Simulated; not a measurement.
# Puckered GeSe monolayer in a perpendicular field

What dipole does a perpendicular field induce in the puckered GeSe monolayer, and does the gap follow? A positive field points along +c.

Main program and level: unnamed code; plane-wave DFT, PBE-D3(BJ), built-in PAW.

## (1) The starting structure

The cell holds 4 atoms: 2 Ge and 2 Se. Cell: a = 4.260 Å, b = 3.980 Å, c = 36.196 Å, α = 90.0°, β = 90.0°, γ = 90.0°. Vacuum lies along c.

## (2) Relaxing the slab

The starting cell is a guess, so the in-plane lattice and the atoms are relaxed first, with the slab cut off from its images along the normal.

Input file input.yaml:

```yaml
crystal:
  lattice:
    - [4.26, 0.0, 0.0]
    - [0.0, 3.98, 0.0]
    - [0.0, 0.0, 36.1959999996]
  atoms:
    - { symbol: Ge, position: [0.06, 0.0, 0.4641396839] }
    - { symbol: Se, position: [0.44, 0.5, 0.4669024202] }
    - { symbol: Se, position: [0.94, 0.0, 0.5330975798] }
    - { symbol: Ge, position: [0.56, 0.5, 0.5358603161] }
  periodic: [true, true, false]
kpoints:
  mp_grid: { grid: [8, 8, 1] }
hamiltonian:
  xc: pbe
  dispersion: d3bj
scf:
  occupations: { method: fermi_dirac, width: 0.05 }
  convergence: { dr2_threshold: 1.0e-09 }
relax:
  f_tol: 0.004
  max_steps: 90
  cell: {}
output:
  write_potential: true
  write_density: true
  volumetric_format: npy
```

The run is started by

```
> dft run input.yaml --threads 2 --pin off --max-ram 3072MiB --backend cpu --events-out ev --progress --plain --runs-dir out
```

Numbers of over 12 decimals in the logs are rounded to 6 here.

The log of the run:

```text
Warning: relax.cell: scf.convergence.dr2_threshold = 1e-9 eV is looser than the 2.52112678915e-10 eV advised for a relaxation that steers and ends on the stress (1e-10 eV for each atom of the cell: 4, times the square of relax.cell.stress_2d_tol = 0.05 N/m over 12.6 Å (the atoms' height at the walk's start and 5 Å past either face), 3.970e-2 GPa, over a crystal's default 0.05). What an SCF threshold leaves in a stress goes as its square root, and in the free energy as the threshold itself, and one threshold admits the most on a small cell: [figures from the program's tests cut] Set scf.convergence.dr2_threshold to 2.52112678915e-10 eV or tighter. [rest of the remark cut]
Engine: dft, x86_64-unknown-linux-gnu
Pseudopotentials: kind: paw
Pseudopotential: Ge, paw, valence charge 14, recommended cutoff 420 eV (normal), Ge.paw
Pseudopotential: Se, paw, valence charge 16, recommended cutoff 420 eV (normal), Se.paw
Functional definition: PBE
  parameter kappa = 0.804
  parameter beta = 0.066725
  exchange = pbe_x(kappa = kappa, mu = beta*pi^2/3)
  correlation = pbe_c(beta = beta)
Crystal: 4 atoms, lattice volume = 613.696 Å³
Basis set: ecut = 420 eV, 12031 PW (Γ), exchange–correlation on 60×54×486 points (8 copies of the dense FFT grid, shifted against one another)
Bands: 36, of which v1, the nominal top of the filled ones, is band 30 counted from 1 (29 counted from 0)
Symmetry: 4 space group operations
Space group: Pmn21 (ITA 31), of the structure as read, at distance tolerance 8.5e-5 Å
k-points: 25 of 64 (time reversal used)
Non-local potential: Ge, projectors of the file, l = 0: 2, l = 1: 2, l = 2: 3, l = 3: 1
Non-local potential: Se, projectors of the file, l = 0: 2, l = 1: 2, l = 2: 3, l = 3: 1
PAW form: soft (Blöchl's): semilocal exchange-correlation on the pseudo side does not see the compensation charge
PAW one-centre angular grid: Ge, 590 points (default); XC on 64 Gauss nodes
PAW one-centre angular grid: Se, 590 points (default); XC on 64 Gauss nodes
Initial density: superposition of atomic densities (neutral atoms: chi_scale 0, normalization atom), corrected by the library's trained network
Initial wavefunctions: pseudopotential atomic-orbital guess
Functional: x = pbe(κ = 0.804, μ = 0.219515), c = pbe(β = 0.066725)
SCF iter   1: F=—  HF=-19529.791946 eV  |F-HF|=—  |Δ(HF+E_count)|=         —  Δρ=8.82e-4  dr2=1.17e-2  ethr=1.77e-3  ⟨swp⟩=9.8  Hψ=4303  notcnv=0
preconditioner: auto → Resta (q_TF=auto, 1.852 Å⁻¹)  ε∞=1.6  [insulator: Δε(μ)=1.334 eV  Ē_g=9.029 eV  σ=0.050 eV  W_gap=1.00  n_scr=68 (ndim 8)  ℏωp=6.7 eV  f_vac=0.813  D(μ)=0.00/eV (n_scr^D=0)  ε∞_Penn≈1.6  vacuum switching on, ρ_ref=5.9e-3 e/Å³]
SCF iter   2: F=—  HF=-19529.786607 eV  |F-HF|=—  |Δ(HF+E_count)|=   5.34e-3  Δρ=4.08e-4  dr2=1.48e-3  ethr=1.95e-5  ⟨swp⟩=3.1  Hψ=1945  notcnv=0  defer=27
SCF iter   3: F=—  HF=-19529.786894 eV  |F-HF|=—  |Δ(HF+E_count)|=   2.87e-4  Δρ=1.30e-4  dr2=2.33e-4  ethr=2.47e-6  ⟨swp⟩=2.9  Hψ=1575  notcnv=0  defer=27
SCF iter   4: F=—  HF=-19529.786961 eV  |F-HF|=—  |Δ(HF+E_count)|=   6.72e-5  Δρ=3.95e-5  dr2=1.89e-5  ethr=3.89e-7  ⟨swp⟩=2.5  Hψ=1214  notcnv=0  defer=27
SCF iter   5: F=—  HF=-19529.786990 eV  |F-HF|=—  |Δ(HF+E_count)|=   2.85e-5  Δρ=1.45e-5  dr2=1.12e-6  ethr=3.15e-8  ⟨swp⟩=3.5  Hψ=1614  notcnv=0  defer=27
SCF iter   6: F=—  HF=-19529.787074 eV  |F-HF|=—  |Δ(HF+E_count)|=   8.42e-5  Δρ=5.46e-6  dr2=1.63e-7  ethr=1.87e-9  ⟨swp⟩=2.9  Hψ=1545  notcnv=0  defer=27
SCF iter   7: F=—  HF=-19529.787074 eV  |F-HF|=—  |Δ(HF+E_count)|=   2.31e-7  Δρ=9.38e-7  dr2=4.05e-9  ethr=2.72e-10  ⟨swp⟩=3.1  Hψ=1669  notcnv=0  defer=27
SCF iter   8: F=-19529.787074 eV  HF=-19529.787074 eV  |F-HF|=4.79e-9  |Δ(HF+E_count)|=   1.51e-8  Δρ=2.61e-7  dr2=6.74e-10  ethr=1.67e-12  ⟨swp⟩=11.1  Hψ=6079  notcnv=0
SCF 1 converged in 8 iterations: F = -19529.787074 eV  dr2 = 6.74e-10
  greatest PAW one-centre occupation: 1.000 electrons in one spin orbital (limit 2), on the Se atom at site 2 (counted from 0), in its partial waves of l = 2
relax step   1: F+E_penalty+E_count = -19529.78707398 eV  Δ(F+E_penalty+E_count) = +0.000e0 eV  max|allowed force component| = 4.965e-1 eV/Å  Δτ_max = 0.0000 Å  P = +0.873 N/m  Ω = 613.696 Å³  fix = [c, alpha, beta]  reactions: c +0.000 N/m  (8 SCF iters, accepted)
Crystal: 4 atoms, lattice volume = 606.477 Å³
Basis set: ecut = 420 eV, 11899 PW (Γ), exchange–correlation on 60×54×486 points (8 copies of the dense FFT grid, shifted against one another)
Initial density: handed on by an earlier stage of this run
Initial wavefunctions: those handed on with the density
iter 1 solved again at ethr=4.02e-5 eV; its pass at ethr=3.10e-3 eV (dr2=2.41e-2 eV) is discarded
SCF iter   1: F=—  HF=-19529.860640 eV  |F-HF|=—  |Δ(HF+E_count)|=         —  Δρ=1.70e-3  dr2=2.36e-2  ethr=4.02e-5  ⟨swp⟩=2.2  Hψ=5342  notcnv=0
preconditioner: auto → Resta (q_TF=auto, 1.855 Å⁻¹)  ε∞=1.6  [insulator: Δε(μ)=1.222 eV  Ē_g=8.926 eV  σ=0.050 eV  W_gap=1.00  n_scr=68 (ndim 8)  ℏωp=6.7 eV  f_vac=0.814  D(μ)=0.00/eV (n_scr^D=0)  ε∞_Penn≈1.6  vacuum switching on, ρ_ref=5.8e-3 e/Å³]
SCF iter   2: F=—  HF=-19529.855489 eV  |F-HF|=—  |Δ(HF+E_count)|=   5.15e-3  Δρ=7.66e-4  dr2=2.95e-3  ethr=3.93e-5  ⟨swp⟩=2.0  Hψ=1219  notcnv=0
SCF iter   3: F=—  HF=-19529.855376 eV  |F-HF|=—  |Δ(HF+E_count)|=   1.13e-4  Δρ=2.89e-4  dr2=4.85e-4  ethr=4.91e-6  ⟨swp⟩=3.6  Hψ=1921  notcnv=0
SCF iter   4: F=—  HF=-19529.855394 eV  |F-HF|=—  |Δ(HF+E_count)|=   1.80e-5  Δρ=7.13e-5  dr2=2.28e-5  ethr=8.08e-7  ⟨swp⟩=3.3  Hψ=1703  notcnv=0
SCF iter   5: F=—  HF=-19529.855398 eV  |F-HF|=—  |Δ(HF+E_count)|=   3.96e-6  Δρ=1.54e-5  dr2=1.15e-6  ethr=3.81e-8  ⟨swp⟩=3.6  Hψ=1938  notcnv=0
SCF iter   6: F=—  HF=-19529.855481 eV  |F-HF|=—  |Δ(HF+E_count)|=   8.31e-5  Δρ=3.76e-6  dr2=5.69e-8  ethr=1.92e-9  ⟨swp⟩=2.8  Hψ=1763  notcnv=0
SCF iter   7: F=—  HF=-19529.855481 eV  |F-HF|=—  |Δ(HF+E_count)|=   1.14e-7  Δρ=1.06e-6  dr2=6.35e-9  ethr=9.49e-11  ⟨swp⟩=3.5  Hψ=1960  notcnv=0
SCF iter   8: F=-19529.855481 eV  HF=-19529.855481 eV  |F-HF|=2.45e-9  |Δ(HF+E_count)|=   2.16e-8  Δρ=3.01e-7  dr2=5.07e-10  ethr=1.67e-12  ⟨swp⟩=10.9  Hψ=5881  notcnv=0
SCF 2 converged in 8 iterations: F = -19529.855481 eV  dr2 = 5.07e-10
relax step   2: F+E_penalty+E_count = -19529.85548110 eV  Δ(F+E_penalty+E_count) = -6.841e-2 eV  max|allowed force component| = 1.646e-1 eV/Å  Δτ_max = 0.0829 Å  P = +0.196 N/m  Ω = 606.477 Å³  energy of the carried Pulay correction = +1.315e-4 eV  fix = [c, alpha, beta]  reactions: c +0.000 N/m  (8 SCF iters, accepted)
Crystal: 4 atoms, lattice volume = 608.574 Å³
[...]
SCF iter   2: F=—  HF=-19529.863316 eV  |F-HF|=—  |Δ(HF+E_count)|=   1.10e-3  Δρ=8.93e-4  dr2=2.70e-3  ethr=2.08e-5  ⟨swp⟩=2.0  Hψ=1132  notcnv=0
SCF iter   3: F=—  HF=-19529.863536 eV  |F-HF|=—  |Δ(HF+E_count)|=   2.20e-4  Δρ=2.50e-4  dr2=7.58e-4  ethr=4.51e-6  ⟨swp⟩=3.6  Hψ=1899  notcnv=0
SCF iter   4: F=—  HF=-19529.863354 eV  |F-HF|=—  |Δ(HF+E_count)|=   1.82e-4  Δρ=4.15e-5  dr2=7.37e-6  ethr=1.26e-6  ⟨swp⟩=3.6  Hψ=1814  notcnv=0
SCF iter   5: F=—  HF=-19529.863346 eV  |F-HF|=—  |Δ(HF+E_count)|=   7.84e-6  Δρ=1.14e-5  dr2=1.40e-6  ethr=1.23e-8  ⟨swp⟩=3.0  Hψ=1807  notcnv=0
SCF iter   6: F=—  HF=-19529.863428 eV  |F-HF|=—  |Δ(HF+E_count)|=   8.21e-5  Δρ=3.85e-6  dr2=1.01e-7  ethr=2.33e-9  ⟨swp⟩=2.6  Hψ=1224  notcnv=0
SCF iter   7: F=—  HF=-19529.863428 eV  |F-HF|=—  |Δ(HF+E_count)|=   9.42e-8  Δρ=1.02e-6  dr2=1.03e-8  ethr=1.68e-10  ⟨swp⟩=3.0  Hψ=1876  notcnv=0
SCF iter   8: F=-19529.863428 eV  HF=-19529.863428 eV  |F-HF|=1.98e-9  |Δ(HF+E_count)|=   1.78e-8  Δρ=2.83e-7  dr2=3.53e-10  ethr=1.67e-12  ⟨swp⟩=8.7  Hψ=6647  notcnv=0
SCF 3 converged in 8 iterations: F = -19529.863428 eV  dr2 = 3.53e-10
  greatest PAW one-centre occupation: 1.000 electrons in one spin orbital (limit 2), on the Se atom at site 1 (counted from 0), in its partial waves of l = 2
relax step   3: F+E_penalty+E_count = -19529.86342846 eV  Δ(F+E_penalty+E_count) = -7.947e-3 eV  max|allowed force component| = 8.307e-2 eV/Å  Δτ_max = 0.0864 Å  P = -0.012 N/m  Ω = 608.574 Å³  energy of the carried Pulay correction = +9.311e-5 eV  fix = [c, alpha, beta]  reactions: c +0.000 N/m  (8 SCF iters, accepted)
[...]
relax step   4: F+E_penalty+E_count = -19529.86631929 eV  Δ(F+E_penalty+E_count) = -2.891e-3 eV  max|allowed force component| = 1.615e-2 eV/Å  Δτ_max = 0.0341 Å  P = +0.072 N/m  Ω = 608.729 Å³  energy of the carried Pulay correction = +9.029e-5 eV  fix = [c, alpha, beta]  reactions: c +0.000 N/m  (7 SCF iters, accepted)
[...]
relax step   5: F+E_penalty+E_count = -19529.86656506 eV  Δ(F+E_penalty+E_count) = -2.458e-4 eV  max|allowed force component| = 9.755e-3 eV/Å  Δτ_max = 0.0080 Å  P = +0.173 N/m  Ω = 606.608 Å³  energy of the carried Pulay correction = +1.291e-4 eV  fix = [c, alpha, beta]  reactions: c +0.000 N/m  (7 SCF iters, accepted)
[...]
relax step   6: F+E_penalty+E_count = -19529.86705047 eV  Δ(F+E_penalty+E_count) = -4.854e-4 eV  max|allowed force component| = 3.576e-3 eV/Å  Δτ_max = 0.0037 Å  P = +0.056 N/m  Ω = 607.923 Å³  energy of the carried Pulay correction = +1.050e-4 eV  fix = [c, alpha, beta]  reactions: c +0.000 N/m  (6 SCF iters, accepted)
[...]
relax step   7: F+E_penalty+E_count = -19529.86717857 eV  Δ(F+E_penalty+E_count) = -1.281e-4 eV  max|allowed force component| = 3.434e-4 eV/Å  Δτ_max = 0.0024 Å  P = +0.002 N/m  Ω = 608.427 Å³  energy of the carried Pulay correction = +9.580e-5 eV  fix = [c, alpha, beta]  reactions: c +0.000 N/m  (6 SCF iters, accepted)
Initial wavefunctions: pseudopotential atomic-orbital guess (no wavefunctions were taken with the density)
iter 1 solved again at ethr=1.62e-7 eV; its pass at ethr=3.10e-3 eV (dr2=9.71e-5 eV) is discarded
SCF iter   1: F=—  HF=-19529.867022 eV  |F-HF|=—  |Δ(HF+E_count)|=         —  Δρ=2.10e-6  dr2=1.09e-8  ethr=1.62e-7  ⟨swp⟩=5.8  Hψ=7311  notcnv=0
eigensolver tolerance schedule: the retry pair's looser diagonalisation over-reported the residual by 8928.46 of it (diagonalisation noise at 0.87 of the residual, at the tolerance the schedule requests for it); recorded, not acted on — ethr = c·dr2/N_el stays at c = 1.0e-1
preconditioner: auto → Resta (q_TF=auto, 1.854 Å⁻¹)  ε∞=1.6  [insulator: Δε(μ)=1.186 eV  Ē_g=8.900 eV  σ=0.050 eV  W_gap=1.00  n_scr=68 (ndim 8)  ℏωp=6.7 eV  f_vac=0.815  D(μ)=0.00/eV (n_scr^D=0)  ε∞_Penn≈1.6  vacuum switching on, ρ_ref=5.7e-3 e/Å³]
SCF iter   2: F=—  HF=-19529.867087 eV  |F-HF|=—  |Δ(HF+E_count)|=   6.53e-5  Δρ=1.44e-6  dr2=7.02e-9  ethr=1.81e-11  ⟨swp⟩=5.0  Hψ=2942  notcnv=0
SCF iter   3: F=—  HF=-19529.867087 eV  |F-HF|=—  |Δ(HF+E_count)|=   2.81e-9  Δρ=6.25e-7  dr2=1.15e-9  ethr=1.17e-11  ⟨swp⟩=2.5  Hψ=1195  notcnv=0
SCF iter   4: F=-19529.867087 eV  HF=-19529.867087 eV  |F-HF|=1.53e-10  |Δ(HF+E_count)|=  6.40e-10  Δρ=1.02e-7  dr2=8.33e-11  ethr=1.67e-12  ⟨swp⟩=15.1  Hψ=6226  notcnv=0
SCF 8 converged in 4 iterations: F = -19529.867087 eV  dr2 = 8.33e-11
relax step   8: F+E_penalty+E_count = -19529.86708725 eV  Δ(F+E_penalty+E_count) = +9.132e-5 eV  max|allowed force component| = 3.601e-4 eV/Å  Δτ_max = 0.0000 Å  P = +0.001 N/m  Ω = 608.427 Å³  fix = [c, alpha, beta]  reactions: c +0.000 N/m  stress off target by 1.14e-2 N/m on what of the cell is left free  SCF on the basis re-selected at this cell (its energy is not comparable with the rows above)  (4 SCF iters)
basis re-selected at this cell: Δ(F+E_penalty+E_count) = +9.132e-5 eV, ΔP = -0.000 N/m vs the last step (what re-selecting the basis moved, of the pressure what is left beyond the Pulay correction that the steps carried, after the strain that the cell walked since its last selection, with what the two solves' SCF thresholds leave and, on support functions, any second-order correction that the steps lacked; it is no m [...]
SCF converged after 4 iterations
Free energy (F): -19529.867087 eV
Harris-Foulkes:  -19529.867087 eV  (|F-HF|=1.53e-10)
Internal energy: -19529.867086 eV  (E = F + TS)
E sigma→0 (E₀):  -19529.867087 eV
Entropy (-TS):   -0.000001 eV (-0.000 meV/atom)
Fermi energy:    -3.921935 eV
--- Per-component energies (eV) ---
  E_band       = -1825.171694
  E_kinetic    = 454.187703
  E_local      = -155054.179784  (includes V_loc(G=0)·N_el)
  E_nonlocal   = -363.438527
  E_hartree    = 76815.122476
  E_xc         = -358.168739
  E_vxc        = -323.086395  (∫ρ·V_xc dr)
  E_paw        = -7851.955106  (= ΣΔE_a)
  E_vpaw       = -168.897615  (= ΣTr[D̂ρ^β])
  E_aug_tail   = -0.000618  (compensation charges beyond the density's cutoff)
  E_ewald      = 66829.507042
  E_disp       = -0.941535  (pairwise vdW)
  E_smearing   = -0.000001  (= −TS)
  E_closure    = -0.000000  (closes the sum)
  Σ components = -19529.867087   (vs F -19529.867087, Δ=0.00e0)
--- Forces (eV/Å), atoms counted from 1 ---
  atom   1  Ge     0.00024192    -0.00000000    -0.00010232
  atom   2  Se    -0.00024140     0.00000000    -0.00036011
  atom   3  Se    -0.00024140     0.00000000     0.00036011
  atom   4  Ge     0.00024192    -0.00000000     0.00010232
  max |Σ_I F_I| component: 1.03e-6 eV/Å
--- 2D stress c σ (N/m, compression-positive) ---
       -0.008571      -0.000000      -0.000000
       -0.000000       0.011420       0.000000
       -0.000000       0.000000       0.000000
  P = ½ c Tr σ = 0.0014 N/m
--- Band table (eV; the first three rows and the last of 25) ---
  k-point 0: bands = [... 26 lower, -7.7691, -6.3965, -6.3672, -5.2659, -2.9399, -1.7013, -1.0152, -0.4375, ... 2 higher]
  k-point 1: bands = [... 26 lower, -7.6430, -6.5137, -5.9807, -5.3130, -2.9173, -1.3448, -1.2710, -0.9481, ... 2 higher]
  k-point 2: bands = [... 26 lower, -7.3134, -6.4244, -5.5082, -5.4487, -2.7685, -2.4574, -1.9036, -1.1741, ... 2 higher]
  k-point 24: bands = [... 26 lower, -8.2511, -8.2511, -6.3668, -6.3668, -1.3297, -1.3297, 0.5774, 0.5774, ... 2 higher]
  the weakly bound empty levels are not read free of the cell's end (no_gap_told)
--- Relaxed structure (7 steps of the walk, 7 accepted, 1 SCFs on fresh bases) ---
  F+E_penalty+E_count = -19529.86708725 eV   max|allowed force component| = 3.601e-4 eV/Å   (the final SCF, on the basis selected at the relaxed cell)
  cell:  # Å, volume = 608.4274 Å³
    - [4.247048, 0, 0]
    - [0, 3.957865, 0]
    - [0, 0, 36.1959999996]
  atoms:
    - { symbol: Ge, position: [0.041662, 1.1812858073555866e-18, 0.466480] }
    - { symbol: Se, position: [0.458338, 0.500000, 0.464198] }
    - { symbol: Se, position: [0.958338, 1.3653253289501001e-18, 0.535802] }
    - { symbol: Ge, position: [0.541662, 0.500000, 0.533520] }
```

The job ended after 1.9 min (2 threads of AMD EPYC 7R13 (Zen 3), shared host; peak memory 0.98 GiB).

The steps of the relaxation:

| step | energy less that of the first step (eV) | largest force component (eV/Å) | volume (Å³) |
| --- | --- | --- | --- |
| 1 | 0.0000 | 0.4965 | 613.70 |
| 2 | -0.0684 | 0.1646 | 606.48 |
| 3 | -0.0764 | 0.0831 | 608.57 |
| 4 | -0.0792 | 0.0161 | 608.73 |
| 5 | -0.0795 | 0.0098 | 606.61 |
| 6 | -0.0800 | 0.0036 | 607.92 |
| 7 | -0.0801 | 0.0003 | 608.43 |
| 8* | -0.0800 | 0.0004 | 608.43 |

Relaxation steps marked * repeat the geometry before them on a plane-wave basis chosen anew for their cell, so energy and pressure can jump there.

The run keeps the 4 symmetry operations that it works with, so distortions that break them were not tested.

| cell as run | before | after | change |
| --- | --- | --- | --- |
| a (Å) | 4.260 | 4.247 | -0.3 % |
| b (Å) | 3.980 | 3.958 | -0.6 % |

The atoms that moved most (Å, along periodic axes as changes of fractional coordinates times the final cell, across vacuum about the mean position):

| atom | dx | dy | dz | length |
| --- | --- | --- | --- | --- |
| Se3 | 0.078 | 0.000 | 0.098 | 0.125 |
| Se2 | 0.078 | 0.000 | -0.098 | 0.125 |
| Ge4 | -0.078 | 0.000 | -0.085 | 0.115 |
| Ge1 | -0.078 | 0.000 | 0.085 | 0.115 |

The relaxed structure:

```xyz
4
Lattice="4.2470 0.0000 0.0000 0.0000 3.9579 0.0000 0.0000 0.0000 36.1960" Properties=species:S:1:pos:R:3
Ge    0.1769    0.0000   16.8847
Se    1.9466    1.9789   16.8021
Se    4.0701    0.0000   19.3939
Ge    2.3005    1.9789   19.3113
```

The lattice constant a goes from 4.260 to 4.247 Å.

(Continued in part 2 of 2.)

[Logs are printed without paths, hosts, clocks, repeated set-up lines and the standing remarks that a program may print on its own settings, such as how far it seeks lower states.]

[Hosts, paths, dates, database ids (printed as entryN), source tags and the programs' standing remarks are cut or masked in the printed files.]

[Maps of the electrostatic potential energy from the program leave out the sawtooth potential of an applied field or a dipole correction, so their vacuum need not be flat; planar profiles and work functions include it.]
